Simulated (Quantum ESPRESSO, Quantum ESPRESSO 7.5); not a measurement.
## 1T-HfTe2, 1 layer: parallel layout and speed

Wanted: time, iterations and memory of 1T-HfTe2, 1 layer by layout of ranks, pools and threads.

Calculated with Quantum ESPRESSO 7.5; plane-wave DFT, PBE, GBRV ultrasoft pseudopotentials.

## Step 1: Starting point

The cell holds 3 atoms: 2 Te and 1 Hf. Its edges and angles: a = 3.970 Å, b = 3.970 Å, c = 20.793 Å, α = 90.0°, β = 90.0°, γ = 120.0°. It derives from HfTe2. Vacuum lies along c.

## Step 2: Self-consistent run: 4 ranks, 4 pools, 1 thread a rank

The first run is the reference of the series.

c0.in reads:

```
&control
  prefix = 'c0'
  outdir = './out'
  pseudo_dir = './pseudo'
  calculation = 'scf'
  tprnfor = .true.
/
&system
  ibrav = 0
  nat = 3
  ntyp = 2
  ecutwfc = 40
  ecutrho = 200
  occupations = 'smearing'
  smearing = 'fd'
  degauss = 0.004
  assume_isolated = 'esm'
  esm_bc = 'bc1'
/
&electrons
  conv_thr = 1e-07
  mixing_beta = 0.4
  electron_maxstep = 120
  mixing_mode = 'local-TF'
/
ATOMIC_SPECIES
  Te  127.6000  te_pbe_v1.uspp.F.UPF
  Hf  178.4900  hf_pbe_v1.uspp.F.UPF
CELL_PARAMETERS angstrom
  3.97000000000000 0.00000000000000 0.00000000000000
  -1.98500000000000 3.43812085302422 0.00000000000000
  0.00000000000000 0.00000000000000 20.79314732994471
ATOMIC_POSITIONS crystal
  Te  0.666666666667 0.333333333333 -0.091211476304
  Hf  0.000000000000 0.000000000000 0.000000000000
  Te  0.333333333333 0.666666666667 0.091211476304
K_POINTS automatic
  6 6 1 0 0 0
```

Launch:

```
$ OMP_NUM_THREADS=1 mpirun -n 4 pw.x -nk 4 -in c0.in > c0.out
```

The program printed:

```text
Program PWSCF v.7.5 starts
[citation notice left out]

     Parallel version (MPI & OpenMP), running on       4 processor cores
     Number of MPI processes:                 4
     Threads/MPI process:                     1

     MPI processes distributed on     1 nodes
[...]
Current dimensions of program PWSCF are:
     Max number of different atomic species (ntypx) = 10
     Max number of k-points (npk) =  40000
     Max angular momentum in pseudopotentials (lmaxx) =  4
     Message from routine setup:
     using ibrav=0 with symmetry is DISCOURAGED, use correct ibrav instead

     K-points division:     npool     =       4
     Subspace diagonalization in iterative solution of the eigenvalue problem:
     a serial algorithm will be used

     G-vector sticks info
     --------------------
     sticks:   dense  smooth     PW     G-vecs:    dense   smooth      PW
     Sum         769     625    187                91413    65331   10533

     Using Slab Decomposition

     bravais-lattice index     =            0
     lattice parameter (alat)  =       7.5022  a.u.
     unit-cell volume          =    1915.2633 (a.u.)^3
     number of atoms/cell      =            3
     number of atomic types    =            2
     number of electrons       =        24.00
     number of Kohn-Sham states=           16
     kinetic-energy cutoff     =      40.0000  Ry
     charge density cutoff     =     200.0000  Ry
     scf convergence threshold =      1.0E-07
     mixing beta               =       0.4000
     number of iterations used =            8  local-TF  mixing
     Exchange-correlation= SLA  PW   PBE  PBE
                           (   1   4   3   4   0   0   0)

     Effective Screening Medium Method
     =================================
     Boundary Conditions: Vacuum-Slab-Vacuum
     total charge in unit cell        =   0.0000
     grid points for fit at edges     =        4

     celldm(1)=   7.502213  celldm(2)=   0.000000  celldm(3)=   0.000000
     celldm(4)=   0.000000  celldm(5)=   0.000000  celldm(6)=   0.000000

     crystal axes: (cart. coord. in units of alat)
               a(1) = (   1.000000   0.000000   0.000000 )
               a(2) = (  -0.500000   0.866025   0.000000 )
               a(3) = (   0.000000   0.000000   5.237569 )

     reciprocal axes: (cart. coord. in units 2 pi/alat)
               b(1) = (  1.000000  0.577350 -0.000000 )
               b(2) = (  0.000000  1.154701  0.000000 )
               b(3) = (  0.000000 -0.000000  0.190928 )

     PseudoPot. # 1 for Te read from file:
     ./pseudo/te_pbe_v1.uspp.F.UPF
     Pseudo is Ultrasoft + core correction, Zval =  6.0
     Generated by new atomic code, or converted to UPF format
     Using radial grid of  891 points,  5 beta functions with:
                l(1) =   0
                l(2) =   0
                l(3) =   1
                l(4) =   1
                l(5) =   2
     Q(r) pseudized with  6 coefficients,  rinner =    1.800   1.800   1.800
                                                       1.800   1.800

     PseudoPot. # 2 for Hf read from file:
     ./pseudo/hf_pbe_v1.uspp.F.UPF
     Pseudo is Ultrasoft + core correction, Zval = 12.0
     Generated by new atomic code, or converted to UPF format
     Using radial grid of  921 points,  8 beta functions with:
                l(1) =   0
                l(2) =   0
                l(3) =   0
                l(4) =   1
                l(5) =   1
                l(6) =   2
                l(7) =   2
                l(8) =   3
     Q(r) pseudized with  6 coefficients,  rinner =    1.200   1.200   1.200
                                                       1.200   1.200   1.200
                                                       1.200

     atomic species   valence    mass     pseudopotential
     Te                6.00   127.60000     Te( 1.00)
     Hf               12.00   178.49000     Hf( 1.00)

     12 Sym. Ops., with inversion, found

   Cartesian axes

     site n.     atom                  positions (alat units)
         1        Te     tau(   1) = (   0.5000000   0.2886751  -0.4777264  )
         2        Hf     tau(   2) = (   0.0000000   0.0000000   0.0000000  )
         3        Te     tau(   3) = (  -0.0000000   0.5773503   0.4777264  )

     number of k points=     7  Fermi-Dirac smearing, width (Ry)=  0.0040
                       cart. coord. in units 2pi/alat
        k(    1) = (   0.0000000   0.0000000   0.0000000), wk =   0.0555556
        k(    2) = (   0.0000000   0.1924501   0.0000000), wk =   0.3333333
        k(    3) = (   0.0000000   0.3849002   0.0000000), wk =   0.3333333
        k(    4) = (   0.0000000  -0.5773503   0.0000000), wk =   0.1666667
        k(    5) = (   0.1666667   0.2886751   0.0000000), wk =   0.3333333
        k(    6) = (   0.1666667   0.4811252   0.0000000), wk =   0.6666667
        k(    7) = (   0.3333333   0.5773503   0.0000000), wk =   0.1111111

     Dense  grid:    91413 G-vectors     FFT dimensions: (  36,  36, 180)

     Smooth grid:    65331 G-vectors     FFT dimensions: (  32,  32, 160)

     Estimated max dynamical RAM per process >     208.48 MB

     Estimated total dynamical RAM >     766.95 MB

     Check: negative core charge=   -0.000009

     Initial potential from superposition of free atoms

     starting charge      21.9996, renormalised to      24.0000

     negative rho (up, down):  1.159E-01 0.000E+00
     Starting wfcs are   21 randomized atomic wfcs

     total cpu time spent up to now is        2.7 secs

     per-process dynamical memory:    71.3 Mb

     Self-consistent Calculation

     iteration #  1     ecut=    40.00 Ry     beta= 0.40
     Davidson diagonalization with overlap
     ethr =  1.00E-02,  avg # of iterations =  3.4

     negative rho (up, down):  1.055E-01 0.000E+00

     total cpu time spent up to now is        3.7 secs

     total energy              =    -212.38827964 Ry
     estimated scf accuracy    <       0.97163491 Ry

     iteration #  2     ecut=    40.00 Ry     beta= 0.40
[...]
negative rho (up, down):  8.269E-02 0.000E+00

[...]
total energy              =    -211.90255083 Ry
     estimated scf accuracy    <       0.66499069 Ry

     iteration #  3     ecut=    40.00 Ry     beta= 0.40
[...]
negative rho (up, down):  8.681E-02 0.000E+00

[...]
total energy              =    -212.13265926 Ry
     estimated scf accuracy    <       0.31946246 Ry

     iteration #  4     ecut=    40.00 Ry     beta= 0.40
[...]
negative rho (up, down):  1.095E-01 0.000E+00

[...]
total energy              =    -212.08709055 Ry
     estimated scf accuracy    <       0.22527519 Ry

     iteration #  5     ecut=    40.00 Ry     beta= 0.40
[...]
negative rho (up, down):  1.297E-01 0.000E+00

[...]
total energy              =    -212.12943504 Ry
     estimated scf accuracy    <       0.04330936 Ry

     iteration #  6     ecut=    40.00 Ry     beta= 0.40
[...]
negative rho (up, down):  1.237E-01 0.000E+00

[...]
total energy              =    -212.14211347 Ry
     estimated scf accuracy    <       0.08561430 Ry

     iteration #  7     ecut=    40.00 Ry     beta= 0.40
[...]
negative rho (up, down):  1.155E-01 0.000E+00

[...]
total energy              =    -212.11911908 Ry
     estimated scf accuracy    <       0.04625322 Ry

     iteration #  8     ecut=    40.00 Ry     beta= 0.40
[...]
negative rho (up, down):  1.128E-01 0.000E+00

[...]
total energy              =    -212.13199480 Ry
     estimated scf accuracy    <       0.02212374 Ry

     iteration #  9     ecut=    40.00 Ry     beta= 0.40
[...]
negative rho (up, down):  1.116E-01 0.000E+00

[...]
total energy              =    -212.14079984 Ry
     estimated scf accuracy    <       0.00365924 Ry

     iteration # 10     ecut=    40.00 Ry     beta= 0.40
[...]
negative rho (up, down):  1.138E-01 0.000E+00

[...]
total energy              =    -212.15089482 Ry
     estimated scf accuracy    <       0.04653485 Ry

     iteration # 11     ecut=    40.00 Ry     beta= 0.40
[...]
negative rho (up, down):  1.132E-01 0.000E+00

[...]
total energy              =    -212.14323984 Ry
     estimated scf accuracy    <       0.03702845 Ry

     iteration # 12     ecut=    40.00 Ry     beta= 0.40
[...]
negative rho (up, down):  1.168E-01 0.000E+00

[...]
total energy              =    -212.13050080 Ry
     estimated scf accuracy    <       0.02316303 Ry

     iteration # 13     ecut=    40.00 Ry     beta= 0.40
[...]
c_bands:  1 eigenvalues not converged
[...]
negative rho (up, down):  1.142E-01 0.000E+00

[...]
total energy              =    -212.13556447 Ry
     estimated scf accuracy    <       0.00111852 Ry

     iteration # 14     ecut=    40.00 Ry     beta= 0.40
[...]
negative rho (up, down):  1.151E-01 0.000E+00

[...]
total energy              =    -212.13564321 Ry
     estimated scf accuracy    <       0.00020757 Ry

[...]
iteration # 18     ecut=    40.00 Ry     beta= 0.40
[...]
negative rho (up, down):  1.123E-01 0.000E+00

[...]
total energy              =    -212.13526703 Ry
     estimated scf accuracy    <       0.00001288 Ry

     iteration # 19     ecut=    40.00 Ry     beta= 0.40
[...]
negative rho (up, down):  1.123E-01 0.000E+00

[...]
total energy              =    -212.13525886 Ry
     estimated scf accuracy    <       0.00005826 Ry

     iteration # 20     ecut=    40.00 Ry     beta= 0.40
[...]
negative rho (up, down):  1.119E-01 0.000E+00

[...]
total energy              =    -212.13514459 Ry
     estimated scf accuracy    <       0.00014031 Ry

     iteration # 21     ecut=    40.00 Ry     beta= 0.40
[...]
negative rho (up, down):  1.120E-01 0.000E+00

[...]
total energy              =    -212.13514619 Ry
     estimated scf accuracy    <       0.00000135 Ry

     iteration # 22     ecut=    40.00 Ry     beta= 0.40
[...]
negative rho (up, down):  1.121E-01 0.000E+00

[...]
total energy              =    -212.13513899 Ry
     estimated scf accuracy    <       0.00000628 Ry

     iteration # 23     ecut=    40.00 Ry     beta= 0.40
[...]
negative rho (up, down):  1.121E-01 0.000E+00

[...]
total energy              =    -212.13513495 Ry
     estimated scf accuracy    <       0.00000028 Ry

     iteration # 24     ecut=    40.00 Ry     beta= 0.40
[...]
negative rho (up, down):  1.121E-01 0.000E+00

[...]
total energy              =    -212.13513336 Ry
     estimated scf accuracy    <       0.00000038 Ry

     iteration # 25     ecut=    40.00 Ry     beta= 0.40
[...]
negative rho (up, down):  1.121E-01 0.000E+00

[...]
End of self-consistent calculation

          k = 0.0000 0.0000 0.0000 (  8185 PWs)   bands (ev):

   -67.8761 -36.4255 -36.4255 -36.4005 -16.3824 -15.6344  -9.1526  -6.3296
    -6.3296  -6.3198  -4.2694  -4.2694  -3.8894  -3.6671  -3.6671  -1.3436

          k = 0.0000 0.1925 0.0000 (  8223 PWs)   bands (ev):

   -67.8757 -36.4405 -36.4292 -36.3975 -16.1281 -15.5159  -8.8358  -7.2622
    -6.2986  -6.1825  -5.8636  -5.0414  -4.0199  -3.1184  -2.9422  -1.7703

          k = 0.0000 0.3849 0.0000 (  8183 PWs)   bands (ev):

   -67.8750 -36.4698 -36.4363 -36.3917 -15.5315 -15.2423  -8.7058  -8.0056
    -7.5637  -6.4493  -6.3128  -5.4998  -4.5712  -2.5029  -2.4455  -0.9237

          k = 0.0000-0.5774 0.0000 (  8170 PWs)   bands (ev):

   -67.8747 -36.4842 -36.4398 -36.3889 -15.2146 -15.0262  -9.4477  -8.2714
    -7.2592  -6.6109  -6.5792  -5.5658  -4.7638  -2.1845  -2.0610  -1.6142

          k = 0.1667 0.2887 0.0000 (  8199 PWs)   bands (ev):

   -67.8752 -36.4597 -36.4373 -36.3932 -15.6928 -15.3213  -8.4167  -7.8097
    -7.3817  -6.4837  -6.3848  -5.8553  -3.6816  -3.3218  -2.3344  -1.7568

          k = 0.1667 0.4811 0.0000 (  8148 PWs)   bands (ev):

   -67.8747 -36.4768 -36.4473 -36.3889 -15.1864 -15.0728  -9.0113  -8.1447
    -7.2091  -7.0332  -6.8100  -6.5192  -3.7972  -2.6907  -2.1208  -1.6414

[...]
the Fermi energy is    -4.7432 ev

!    total energy              =    -212.13513491 Ry
     estimated scf accuracy    <       0.00000005 Ry
     smearing contrib. (-TS)   =      -0.00071402 Ry
     internal energy E=F+TS    =    -212.13442088 Ry

     The total energy is F=E-TS. E is the sum of the following terms:
     one-electron contribution =     440.68483217 Ry
     hartree contribution      =    -224.10909394 Ry
     xc contribution           =    -104.45656827 Ry
     ewald contribution        =    -324.25359085 Ry

     convergence has been achieved in  25 iterations

     negative rho (up, down):  1.121E-01 0.000E+00

     Forces acting on atoms (cartesian axes, Ry/au):

     atom    1 type  1   force =     0.00000000    0.00000000    0.03994099
     atom    2 type  2   force =     0.00000000    0.00000000    0.00000000
     atom    3 type  1   force =    -0.00000000   -0.00000000   -0.03994099

     Total force =     0.056485     Total SCF correction =     0.000499

[...]
=------------------------------------------------------------------------------=
   JOB DONE.
=------------------------------------------------------------------------------=
[...]
```

Elapsed: 31 s, on 4 MPI ranks of Intel Xeon 6975P-C (Granite Rapids), shared host; peak memory 0.59 GiB.

Numbers from this step:

* free energy: -2886.2455 eV
* energy at zero smearing: -2886.2407 eV
* Fermi energy: -4.743 eV
* valence top, on the run's zero: -4.269 eV
* conduction bottom, on the run's zero: -4.764 eV
* vacuum line at the lower end of the cell, over the Fermi level: 4.743 eV
* vacuum line at the upper end of the cell, over the Fermi level: 4.743 eV

Electrostatic potential energy of an electron; zero at the Fermi level. Table of potential energy, planar mean by z:

```tsv
z (Å)	potential energy, planar mean (eV)
-10.0	4.74
-9.5	4.74
-9.0	4.74
-8.5	4.74
-8.0	4.74
-7.5	4.74
-7.0	4.74
-6.5	4.74
-6.0	4.74
-5.5	4.74
-5.0	4.73
-4.5	4.71
-4.0	4.60
-3.5	4.17
-3.0	2.47
-2.5	6.55
-2.0	17.8
-1.5	11.5
-1.0	-1.81
-0.5	-4.31
0.0	-4.45
0.5	-4.31
1.0	-1.81
1.5	11.5
2.0	17.8
2.5	6.55
3.0	2.47
3.5	4.17
4.0	4.60
4.5	4.71
5.0	4.73
5.5	4.74
6.0	4.74
6.5	4.74
7.0	4.74
7.5	4.74
8.0	4.74
8.5	4.74
9.0	4.74
9.5	4.74
10.0	4.74
```

The program's own clock; routines nest. Time by routine:

```tsv
routine	wall time (s)	calls
PWSCF	29.94	1
electrons	26.83	1
c_bands	8.56	25
cegterg	6.62	50
mix_rho	6.14	25
sum_band	6.06	25
h_psi	5.67	370
vloc_psi	4.87	370
fftw	4.68	6212
newd	4.59	26
init_run	2.57	1
ffts	2.41	2783
v_of_rho	1.58	26
fft	1.15	347
```

By band count these two levels touch or overlap: there is no gap, and they are no band edges.

The vacuum levels are read from the outermost 0.7 Å of the cell on either side.

The run needed 25 iterations to bring the estimated error under 1e-07 Ry; the largest force on any atom, held or free, is 1.03 eV/Å.

Inside the slab this potential holds the local part of the pseudopotentials, which can be repulsive at the nuclei; only its value in the vacuum has a meaning of its own.

## Step 3: SCF with pw.x: 4 ranks, 2 pools, 1 thread a rank

c1.in, as its differences from the input of step 2:

```diff
@@ -1,3 +1,3 @@
 &control
-  prefix = 'c0'
+  prefix = 'c1'
   outdir = './out'
```

Launch:

```
$ OMP_NUM_THREADS=1 mpirun -n 4 pw.x -nk 2 -in c1.in > c1.out
```

The program printed:

```text
[banner, memory and clock lines left out]
Program PWSCF v.7.5 starts
[...]
Message from routine setup:
[...]
number of electrons       =        24.00
     number of Kohn-Sham states=           16
     kinetic-energy cutoff     =      40.0000  Ry
     charge density cutoff     =     200.0000  Ry
[...]
number of k points=     7  Fermi-Dirac smearing, width (Ry)=  0.0040
[...]
Dense  grid:    91413 G-vectors     FFT dimensions: (  36,  36, 180)
[...]
negative rho (up, down):  1.159E-01 0.000E+00
     Starting wfcs are   21 randomized atomic wfcs
[...]
negative rho (up, down):  1.055E-01 0.000E+00
[...]
estimated scf accuracy    <       0.97218940 Ry
[...]
negative rho (up, down):  8.269E-02 0.000E+00
[...]
estimated scf accuracy    <       0.66543142 Ry
[...]
negative rho (up, down):  8.828E-02 0.000E+00
[...]
estimated scf accuracy    <       0.29150723 Ry
[...]
negative rho (up, down):  1.137E-01 0.000E+00
[...]
estimated scf accuracy    <       0.17567531 Ry
[...]
negative rho (up, down):  1.297E-01 0.000E+00
[...]
estimated scf accuracy    <       0.03790839 Ry
[...]
negative rho (up, down):  1.223E-01 0.000E+00
[...]
estimated scf accuracy    <       0.05243555 Ry
[...]
negative rho (up, down):  1.140E-01 0.000E+00
[...]
estimated scf accuracy    <       0.02730162 Ry
[...]
negative rho (up, down):  1.116E-01 0.000E+00
[...]
estimated scf accuracy    <       0.01484035 Ry
[...]
negative rho (up, down):  1.131E-01 0.000E+00
[...]
estimated scf accuracy    <       0.00274371 Ry
[...]
negative rho (up, down):  1.129E-01 0.000E+00
[...]
estimated scf accuracy    <       0.02885168 Ry
[...]
negative rho (up, down):  1.129E-01 0.000E+00
[...]
estimated scf accuracy    <       0.02174149 Ry
[...]
negative rho (up, down):  1.180E-01 0.000E+00
[...]
estimated scf accuracy    <       0.00381584 Ry
[...]
negative rho (up, down):  1.149E-01 0.000E+00
[...]
estimated scf accuracy    <       0.00038526 Ry
[...]
negative rho (up, down):  1.117E-01 0.000E+00
[...]
estimated scf accuracy    <       0.00091883 Ry
[...]
negative rho (up, down):  1.123E-01 0.000E+00
[...]
estimated scf accuracy    <       0.00151754 Ry
[...]
negative rho (up, down):  1.121E-01 0.000E+00
[...]
estimated scf accuracy    <       0.00024502 Ry
[...]
negative rho (up, down):  1.122E-01 0.000E+00
[...]
estimated scf accuracy    <       0.00001024 Ry
[...]
negative rho (up, down):  1.122E-01 0.000E+00
[...]
estimated scf accuracy    <       0.00001495 Ry
[...]
negative rho (up, down):  1.122E-01 0.000E+00
[...]
estimated scf accuracy    <       0.00001029 Ry
[...]
negative rho (up, down):  1.122E-01 0.000E+00
[...]
estimated scf accuracy    <       0.00000126 Ry
[...]
negative rho (up, down):  1.122E-01 0.000E+00
[...]
estimated scf accuracy    <       0.00000681 Ry
[...]
negative rho (up, down):  1.121E-01 0.000E+00
[...]
estimated scf accuracy    <       0.00000210 Ry
[...]
negative rho (up, down):  1.121E-01 0.000E+00
[...]
estimated scf accuracy    <       0.00000031 Ry
[...]
negative rho (up, down):  1.121E-01 0.000E+00
[...]
the Fermi energy is    -4.7410 ev
!    total energy              =    -212.13513491 Ry
     estimated scf accuracy    <       0.00000003 Ry
     smearing contrib. (-TS)   =      -0.00071401 Ry
     internal energy E=F+TS    =    -212.13442090 Ry
[...]
one-electron contribution =     440.69010892 Ry
     hartree contribution      =    -224.11434627 Ry
     xc contribution           =    -104.45659271 Ry
     ewald contribution        =    -324.25359085 Ry
     convergence has been achieved in  24 iterations
     negative rho (up, down):  1.121E-01 0.000E+00
[...]
Total force =     0.056231     Total SCF correction =     0.000048
[...]
```

It took 23 s on 4 MPI ranks; peak memory 0.92 GiB.

Numbers from this step:

* Fermi energy: -4.741 eV
* valence top, on the run's zero: -4.267 eV
* conduction bottom, on the run's zero: -4.762 eV
* vacuum line at the lower end of the cell, over the Fermi level: 4.741 eV
* vacuum line at the upper end of the cell, over the Fermi level: 4.741 eV

The program's own clock; routines nest. Time by routine:

```tsv
routine	wall time (s)	calls
PWSCF	22.08	1
electrons	20.48	1
c_bands	6.69	24
cegterg	5.8	96
sum_band	5.71	24
newd	4.38	25
h_psi	4.17	682
vloc_psi	3.37	682
fftw	3.18	12472
mix_rho	3	24
ffts	1.49	2590
init_run	1.2	1
v_of_rho	0.85	25
calbec	0.52	794
```

By band count these two levels touch or overlap: there is no gap, and they are no band edges.

Counted from each run's own zero (the Fermi level), the vacuum level differs from the first run's by -2 meV.

(Continued in part 2 of 3.)

[Logs are printed without paths, hosts, clocks, repeated set-up lines and the standing remarks that a program may print on its own settings, such as how far it seeks lower states.]

[Hosts, paths, dates, database ids (printed as entryN), source tags and the programs' standing remarks are cut or masked in the printed files.]

[Maps of the electrostatic potential energy from the unnamed code leave out the sawtooth potential of an applied field or a dipole correction, so their vacuum need not be flat; planar profiles and work functions include it.]
